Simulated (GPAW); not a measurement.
**Screening of a field by Ga2SSe monolayer**

Aim: the dipole that a field along the normal induces in Ga2SSe monolayer.

Program: GPAW 26.7.0. Level of theory: GPAW, PAW setups; layer in a repeated cell with vacuum, relaxation of atoms and in-plane cell, in the first sound run; inputs show where later runs differ. Results are calculated unless marked as measured.

## Step 1: Set-up

The cell holds 4 atoms: 1 Se, 2 Ga and 1 S. Cell: a = 3.705 Å, b = 3.705 Å, c = 18.480 Å, α = 90.0°, β = 90.0°, γ = 120.0°. Vacuum lies along c.

## Step 2: Relaxing the atoms

The atoms are relaxed first, since the surface dipole, and with it the work function, follows the positions of the outer layers.

Contents of run.py:

```python
import json
import numpy as np
from ase import Atoms
from ase.filters import FrechetCellFilter
from ase.optimize import BFGS
from gpaw import GPAW, PW

slab = Atoms(
    ['Se', 'Ga', 'Ga', 'S'],
    positions=[
        [-0.00000, 2.13908, 7.00000],
        [0.00000, 0.00000, 8.19450],
        [0.00000, 0.00000, 10.63450],
        [-0.00000, 2.13908, 11.47968]],
    cell=[[3.705, 0.0, 0.0], [-1.8525, 3.20862, 0.0], [0.0, 0.0, 18.4797]],
    pbc=[True, True, True])

slab.calc = GPAW(mode=PW(600), xc='PBE', kpts={'size': (9, 9, 1), 'gamma': True},
                 occupations={'name': 'fermi-dirac', 'width': 0.05}, nbands='200%',
                 convergence={'density': 1e-05}, maxiter=200,
                 symmetry={'tolerance': 1e-3}, txt='slab.txt')
result = {}
# The in-plane cell is free; stress needs a cell that repeats along all three vectors
path = []
opt = BFGS(FrechetCellFilter(slab, mask=[1, 1, 0, 0, 0, 1]), maxstep=0.2)
opt.attach(lambda: path.append((slab.get_potential_energy(), slab.positions.tolist(), slab.get_forces().tolist())))
result['relaxed'] = bool(opt.run(fmax=0.02, steps=45))
result['path'] = path
result['cell'] = slab.cell.tolist()
print('in-plane lattice', slab.cell.cellpar().round(4)[[0, 1, 5]])
energy = slab.get_potential_energy()
fermi = slab.calc.get_fermi_level()
v = slab.calc.get_electrostatic_potential().mean((0, 1)) - fermi
n = slab.calc.get_pseudo_density().mean((0, 1))
L = slab.cell[2, 2]
z = np.arange(len(v)) * L / len(v)
low, high = slab.positions[:, 2].min(), slab.positions[:, 2].max()
below, above = np.interp([low - 4.8, high + 4.8], z, v)
slopes = [np.interp(x, z, np.gradient(v, z)) for x in (low - 4.8, high + 4.8)]
eps = np.array([[slab.calc.get_eigenvalues(k, s) for k in range(len(slab.calc.get_ibz_k_points()))]
                for s in range(slab.calc.get_number_of_spins())]) - fermi
top, bottom = eps[eps < 0].max(), eps[eps > 0].min()
dipole = slab.get_dipole_moment()[2]
print(f'energy {energy:.4f} eV, Fermi level {fermi:.4f} eV, dipole {dipole:.5f} e A')
print(f'potential 4.8 A off the faces, from the Fermi level: lower {below:.4f} eV, upper {above:.4f} eV')
print(f'slope of the potential there: lower {slopes[0]:.5f}, upper {slopes[1]:.5f} eV/A')
print(f'nearest levels on the mesh: {top:.4f} and {bottom:.4f} eV')
print('magnetic moment', round(slab.get_magnetic_moment(), 3))
result.update(energy=energy, fermi=fermi, dipole=dipole, below=below, above=above, slopes=slopes, edges=[top, bottom],
              z=z.tolist(), v=v.tolist(), n=n.tolist(), positions=slab.positions.tolist(),
              forces=slab.get_forces(apply_constraint=False).tolist(), moments=slab.get_magnetic_moments().tolist())
json.dump(result, open('result.json', 'w'))
```

Launch:

```bash
> OMP_NUM_THREADS=1 OPENBLAS_NUM_THREADS=1 python run.py
```

What it wrote:

```text
Step          Energy          fmax
BFGS:    0      -15.652377        1.689997
BFGS:    1      -15.726359        1.336872
BFGS:    2      -15.821403        0.646282
BFGS:    3      -15.831297        0.495809
BFGS:    4      -15.850883        0.291816
BFGS:    5      -15.853516        0.276121
BFGS:    6      -15.857278        0.172467
BFGS:    7      -15.858900        0.091526
BFGS:    8      -15.859632        0.082031
BFGS:    9      -15.860059        0.077814
BFGS:   10      -15.860615        0.093133
BFGS:   11      -15.861186        0.091641
BFGS:   12      -15.861497        0.043321
BFGS:   13      -15.861558        0.007864
in-plane lattice [  3.7332   3.7332 120.    ]
energy -15.8616 eV, Fermi level -0.8699 eV, dipole -0.02918 e A
potential 4.8 A off the faces, from the Fermi level: lower 4.9091 eV, upper 5.0062 eV
slope of the potential there: lower -0.02354, upper -0.02350 eV/A
nearest levels on the mesh: -1.0961 and 0.9215 eV
magnetic moment 0.0
```

Elapsed: 6 min, on 1 thread of Arm Neoverse V2, shared host; peak memory 0.41 GiB.

Numbers from this step:

| Quantity | Value |
| --- | --- |
| dipole along the normal | -0.02918 e·Å |
| levels nearest the Fermi level on the mesh | -1.096, 0.9215 eV from the Fermi level |

The electrostatic potential energy of an electron (without an applied field's), less the Fermi level, planar mean oscillates, so the rows of the table below give means over windows of 1 Å about each position, cut where the curve ends. Its maxima inside the range that stand out by 2 % of the span (Å: eV): 7.6: -7.42, 9.3: 1.84, 11.1: -8.74. Its minima: 7.0: -16.3, 8.1: -9.93, 10.6: -10.2, 11.6: -14.6.

Electrostatic potential energy of an electron (without an applied field's), less the Fermi level, planar mean against z; means over each step:

| z (Å) | electrostatic potential energy of an electron (without an applied field's), less the Fermi level, planar mean (eV) |
| --- | --- |
| 0 | 4.95 |
| 1 | 4.94 |
| 2 | 4.91 |
| 3 | 4.89 |
| 4 | 4.85 |
| 5 | 4.63 |
| 6 | 0.854 |
| 7 | -12.2 |
| 8 | -8.41 |
| 9 | -0.302 |
| 10 | -2.83 |
| 11 | -10.0 |
| 12 | -6.81 |
| 13 | 4.17 |
| 14 | 5.02 |
| 15 | 5.04 |
| 16 | 5.02 |
| 17 | 4.99 |
| 18 | 4.97 |

The pseudo valence density, planar mean oscillates, so the rows of the table below give means over windows of 1 Å about each position, cut where the curve ends. Its maxima inside the range that stand out by 2 % of the span (Å: e/Å³): 6.5: 0.313, 7.4: 0.412, 8.6: 0.154, 10.0: 0.156, 11.3: 0.424. Its minima: 6.9: 0.192, 8.3: 0.0539, 9.3: 0.0990, 10.6: 0.0569.

Table of pseudo valence density, planar mean by z; means over each step:

z (Å), pseudo valence density, planar mean (e/Å³) and a bar:
```
        3      0.000 
        4      0.001 
        5      0.011 #
        6      0.150 ###############
        7      0.302 ##############################
        8      0.173 #################
        9      0.122 ############
       10      0.122 ############
       11      0.276 ###########################
       12      0.284 ############################
       13      0.047 #####
       14      0.002 
       15      0.000 
       16      0.000
```

The relaxation lowered the energy of the cell by 0.209 eV (energies extrapolated to zero smearing; the optimiser's log prints free energies). The largest force left on a free atom is 0.0079 eV/Å.

## Step 3: The slab's potential

The work function is the vacuum plateau of the electrostatic potential less the Fermi level; a dipole layer lets the two faces have plateaus of their own.

This step: GPAW, PAW setups; slab in vacuum (GPAW 26.7.0).

The cell differs from the one that the last finished run ended in (c 18.480 → 18.748 Å).

run.py: that of step 2 with these lines changed.

```diff
@@ -3,4 +3,2 @@
 from ase import Atoms
-from ase.filters import FrechetCellFilter
-from ase.optimize import BFGS
 from gpaw import GPAW, PW
@@ -10,22 +8,15 @@
     positions=[
-        [-0.00000, 2.13908, 7.00000],
-        [0.00000, 0.00000, 8.19450],
-        [0.00000, 0.00000, 10.63450],
-        [-0.00000, 2.13908, 11.47968]],
-    cell=[[3.705, 0.0, 0.0], [-1.8525, 3.20862, 0.0], [0.0, 0.0, 18.4797]],
-    pbc=[True, True, True])
+        [0.00000, 2.15534, 7.00000],
+        [0.00000, 0.00000, 8.21950],
+        [-0.00000, -0.00000, 10.69592],
+        [0.00000, 2.15534, 11.74851]],
+    cell=[[3.73316, 0.0, 0.0], [-1.86658, 3.23301, 0.0], [0.0, 0.0, 18.7485]],
+    pbc=[True, True, False])
 
-slab.calc = GPAW(mode=PW(600), xc='PBE', kpts={'size': (9, 9, 1), 'gamma': True},
+slab.calc = GPAW(mode=PW(400), xc='PBE', kpts={'size': (9, 9, 1), 'gamma': True},
                  occupations={'name': 'fermi-dirac', 'width': 0.05}, nbands='200%',
                  convergence={'density': 1e-05}, maxiter=200,
+                 poissonsolver={'dipolelayer': 'xy'},
                  symmetry={'tolerance': 1e-3}, txt='slab.txt')
 result = {}
-# The in-plane cell is free; stress needs a cell that repeats along all three vectors
-path = []
-opt = BFGS(FrechetCellFilter(slab, mask=[1, 1, 0, 0, 0, 1]), maxstep=0.2)
-opt.attach(lambda: path.append((slab.get_potential_energy(), slab.positions.tolist(), slab.get_forces().tolist())))
-result['relaxed'] = bool(opt.run(fmax=0.02, steps=45))
-result['path'] = path
-result['cell'] = slab.cell.tolist()
-print('in-plane lattice', slab.cell.cellpar().round(4)[[0, 1, 5]])
 energy = slab.get_potential_energy()
```

What it wrote:

```text
energy -15.8407 eV, Fermi level -0.9573 eV, dipole -0.01889 e A
potential 4.8 A off the faces, from the Fermi level: lower 4.8475 eV, upper 5.1276 eV
slope of the potential there: lower -0.00006, upper -0.00002 eV/A
nearest levels on the mesh: -1.0687 and 0.9516 eV
magnetic moment 0.0
```

It took 17 s on 1 thread; peak memory 0.19 GiB.

Numbers from this step:

| Item | Value |
| --- | --- |
| dipole along the normal | -0.01889 e·Å |
| levels nearest the Fermi level on the mesh | -1.069, 0.9516 eV from the Fermi level |
| upper work function | 5.128 eV |
| lower work function | 4.847 eV |
| upper ionisation energy | 6.196 eV |

The electrostatic potential energy of an electron (without an applied field's), less the Fermi level, planar mean oscillates, so the rows of the table below give means over windows of 1 Å about each position, cut where the curve ends. Its maxima inside the range that stand out by 2 % of the span (Å: eV): 7.7: -7.38, 9.5: 1.87, 11.1: -8.71. Its minima: 7.0: -16.1, 8.2: -9.84, 10.7: -10.2, 11.7: -14.4.

Electrostatic potential energy of an electron (without an applied field's), less the Fermi level, planar mean against z; means over each step:

z (Å), electrostatic potential energy of an electron (without an applied field's), less the Fermi level, planar mean (eV) and a bar from the least value:
```
        0        4.9 ##############################
        1        4.8 ##############################
        2        4.8 ##############################
        3        4.8 ##############################
        4        4.8 #############################
        5        4.7 #############################
        6        1.7 ########################
        7      -11.9 
        8       -8.5 ######
        9       -1.0 ###################
       10       -1.9 ##################
       11       -9.7 ####
       12       -8.1 #######
       13        3.9 ############################
       14        5.1 ##############################
       15        5.1 ##############################
       16        5.1 ##############################
       17        5.1 ##############################
       18        5.1 ##############################
```

Table of pseudo valence density, planar mean by z:

| z (Å) | pseudo valence density, planar mean (e/Å³) |
| --- | --- |
| 0.00 | -1.2e-6 |
| 0.62 | 1.3e-6 |
| 1.25 | -1.0e-6 |
| 1.87 | 1.7e-6 |
| 2.50 | 3.5e-6 |
| 3.12 | 2.4e-5 |
| 3.75 | 1.4e-4 |
| 4.37 | 8.8e-4 |
| 5.21 | 0.0104 |
| 5.83 | 0.0659 |
| 6.46 | 0.279 |
| 7.08 | 0.222 |
| 7.71 | 0.354 |
| 8.33 | 0.0476 |
| 8.96 | 0.138 |
| 9.58 | 0.101 |
| 10.21 | 0.155 |
| 10.83 | 0.131 |
| 11.46 | 0.417 |
| 12.08 | 0.321 |
| 12.71 | 0.103 |
| 13.33 | 0.0155 |
| 14.17 | 0.00118 |
| 14.79 | 1.8e-4 |
| 15.42 | 2.9e-5 |
| 16.04 | 4.3e-6 |
| 16.67 | 5.7e-7 |
| 17.29 | 7.7e-7 |
| 17.92 | -9.1e-7 |
| 18.54 | 1.2e-6 |

The layer is gapped, so the Fermi level lies somewhere inside the gap, set by smearing and numerics, and these work functions are no property of the material; the band edges below the vacuum level are. The potential is flat to 6.4e-5 eV/Å where it is read, so the vacuum is wide enough.

## Step 4: Field on

A uniform field along the normal polarises the slab; the atoms stay fixed, so this is the electronic response alone.

run.py: that of step 3 with these lines changed.

```diff
@@ -4,2 +4,3 @@
 from gpaw import GPAW, PW
+from gpaw.external import ConstantElectricField
 
@@ -19,2 +20,3 @@
                  poissonsolver={'dipolelayer': 'xy'},
+                 external=ConstantElectricField(-0.2, [0, 0, 1]),
                  symmetry={'tolerance': 1e-3}, txt='slab.txt')
```

What it wrote:

```text
energy -15.8532 eV, Fermi level -0.9600 eV, dipole -0.10628 e A
potential 4.8 A off the faces, from the Fermi level: lower 4.1887 eV, upper 5.7829 eV
slope of the potential there: lower -0.00011, upper -0.00007 eV/A
nearest levels on the mesh: -1.0620 and 0.9545 eV
magnetic moment 0.0
```

Elapsed: 46 s, on 1 thread; peak memory 0.26 GiB.

This step gave:

```yaml
dipole_along_the_normal: -0.1063 e·Å
levels_nearest_the_fermi_level_on_the_mesh: -1.062, 0.9545 eV from the Fermi level
potential_below_the_slab_the_applied_field_s_own_ramp_left_out: 4.189 eV from the Fermi level
potential_above_the_slab_the_applied_field_s_own_ramp_left_out: 5.783 eV from the Fermi level
```

The electrostatic potential energy of an electron (without an applied field's), less the Fermi level, planar mean by z:

| z (Å) | electrostatic potential energy of an electron (without an applied field's), less the Fermi level, planar mean (eV) |
| --- | --- |
| 0.0 | 4.99 |
| 0.5 | 4.19 |
| 1.0 | 4.19 |
| 1.5 | 4.19 |
| 2.0 | 4.19 |
| 2.5 | 4.19 |
| 3.0 | 4.19 |
| 3.5 | 4.19 |
| 4.0 | 4.18 |
| 4.5 | 4.17 |
| 5.0 | 4.08 |
| 5.5 | 3.70 |
| 6.0 | 1.99 |
| 6.5 | -4.92 |
| 7.0 | -16.5 |
| 7.5 | -8.81 |
| 8.0 | -9.38 |
| 8.5 | -7.17 |
| 9.0 | -0.159 |
| 9.5 | 1.88 |
| 10.0 | -0.844 |
| 10.5 | -8.18 |
| 11.0 | -8.94 |
| 11.5 | -11.7 |
| 12.0 | -8.82 |
| 12.5 | 1.90 |
| 13.0 | 4.92 |
| 13.5 | 5.59 |
| 14.0 | 5.74 |
| 14.5 | 5.77 |
| 15.0 | 5.78 |
| 15.5 | 5.78 |
| 16.0 | 5.78 |
| 16.5 | 5.78 |
| 17.0 | 5.78 |
| 17.5 | 5.78 |
| 18.0 | 5.78 |
| 18.5 | 5.52 |

The dipole is now -0.106 e Å, against -0.019 in the run without a field.

## Step 5: In a field

run.py: that of step 4 with these lines changed.

```diff
@@ -20,3 +20,3 @@
                  poissonsolver={'dipolelayer': 'xy'},
-                 external=ConstantElectricField(-0.2, [0, 0, 1]),
+                 external=ConstantElectricField(-0.1, [0, 0, 1]),
                  symmetry={'tolerance': 1e-3}, txt='slab.txt')
```

What it wrote:

```text
energy -15.8448 eV, Fermi level -0.9586 eV, dipole -0.06248 e A
potential 4.8 A off the faces, from the Fermi level: lower 4.5177 eV, upper 5.4549 eV
slope of the potential there: lower -0.00008, upper -0.00005 eV/A
nearest levels on the mesh: -1.0649 and 0.9536 eV
magnetic moment 0.0
```

Run time: 46 s. Hardware: 1 thread; peak memory 0.26 GiB.

Numbers from this step:

```
dipole along the normal                                         : -0.06248 e·Å
levels nearest the Fermi level on the mesh                      : -1.065, 0.9536 eV from the Fermi level
potential below the slab, the applied field's own ramp left out : 4.518 eV from the Fermi level
potential above the slab, the applied field's own ramp left out : 5.455 eV from the Fermi level
```

The electrostatic potential energy of an electron (without an applied field's), less the Fermi level, planar mean by z:

| z (Å) | electrostatic potential energy of an electron (without an applied field's), less the Fermi level, planar mean (eV) |
| --- | --- |
| 0.0 | 4.99 |
| 0.5 | 4.52 |
| 1.0 | 4.52 |
| 1.5 | 4.52 |
| 2.0 | 4.52 |
| 2.5 | 4.52 |
| 3.0 | 4.52 |
| 3.5 | 4.52 |
| 4.0 | 4.51 |
| 4.5 | 4.49 |
| 5.0 | 4.41 |
| 5.5 | 4.02 |
| 6.0 | 2.28 |
| 6.5 | -4.66 |
| 7.0 | -16.3 |
| 7.5 | -8.64 |
| 8.0 | -9.26 |
| 8.5 | -7.10 |
| 9.0 | -0.131 |
| 9.5 | 1.86 |
| 10.0 | -0.906 |
| 10.5 | -8.29 |
| 11.0 | -9.09 |
| 11.5 | -11.9 |
| 12.0 | -9.07 |
| 12.5 | 1.61 |
| 13.0 | 4.61 |
| 13.5 | 5.27 |
| 14.0 | 5.41 |
| 14.5 | 5.45 |
| 15.0 | 5.45 |
| 15.5 | 5.45 |
| 16.0 | 5.45 |
| 16.5 | 5.45 |
| 17.0 | 5.45 |
| 17.5 | 5.45 |
| 18.0 | 5.45 |
| 18.5 | 5.30 |

The dipole is now -0.0625 e Å, against -0.019 in the run without a field.

## Step 6: In a field

run.py: that of step 5 with these lines changed.

```diff
@@ -20,3 +20,3 @@
                  poissonsolver={'dipolelayer': 'xy'},
-                 external=ConstantElectricField(-0.1, [0, 0, 1]),
+                 external=ConstantElectricField(-0.05, [0, 0, 1]),
                  symmetry={'tolerance': 1e-3}, txt='slab.txt')
```

What it wrote:

```text
energy -15.8422 eV, Fermi level -0.9472 eV, dipole -0.04058 e A
potential 4.8 A off the faces, from the Fermi level: lower 4.6717 eV, upper 5.2805 eV
slope of the potential there: lower -0.00007, upper -0.00004 eV/A
nearest levels on the mesh: -1.0774 and 0.9421 eV
magnetic moment 0.0
```

Elapsed: 46 s, on 1 thread; peak memory 0.26 GiB.

## Step 7: In a field

run.py: that of step 6 with these lines changed.

```diff
@@ -20,3 +20,3 @@
                  poissonsolver={'dipolelayer': 'xy'},
-                 external=ConstantElectricField(-0.05, [0, 0, 1]),
+                 external=ConstantElectricField(0.05, [0, 0, 1]),
                  symmetry={'tolerance': 1e-3}, txt='slab.txt')
```

What it wrote:

```text
energy -15.8403 eV, Fermi level -0.9594 eV, dipole 0.00323 e A
potential 4.8 A off the faces, from the Fermi level: lower 5.0153 eV, upper 4.9668 eV
slope of the potential there: lower -0.00006, upper -0.00001 eV/A
nearest levels on the mesh: -1.0682 and 0.9527 eV
magnetic moment 0.0
```

Run time: 53 s. Hardware: 1 thread; peak memory 0.26 GiB.

The electrostatic potential energy of an electron (without an applied field's), less the Fermi level, planar mean oscillates, so the rows of the table below give means over windows of 1 Å about each position, cut where the curve ends. Its maxima inside the range that stand out by 2 % of the span (Å: eV): 7.7: -7.31, 9.5: 1.86, 11.1: -8.79. Its minima: 7.0: -16.0, 8.2: -9.79, 10.7: -10.3, 11.7: -14.5.

Table of electrostatic potential energy of an electron (without an applied field's), less the Fermi level, planar mean by z; means over each step:

z (Å), electrostatic potential energy of an electron (without an applied field's), less the Fermi level, planar mean (eV) and a bar from the least value:
```
        0        5.0 ##############################
        1        5.0 ##############################
        2        5.0 ##############################
        3        5.0 ##############################
        4        5.0 ##############################
        5        4.8 ##############################
        6        1.9 ########################
        7      -11.8 
        8       -8.5 ######
        9       -1.0 ###################
       10       -1.9 ##################
       11       -9.7 ####
       12       -8.2 ######
       13        3.8 ############################
       14        4.9 ##############################
       15        5.0 ##############################
       16        5.0 ##############################
       17        5.0 ##############################
       18        5.0 ##############################
```

(Continued in part 2 of 2.)

[Logs are printed without paths, hosts, clocks, repeated set-up lines and the standing remarks that a program may print on its own settings, such as how far it seeks lower states.]

[Hosts, paths, dates, database ids (printed as entryN), source tags and the programs' standing remarks are cut or masked in the printed files.]
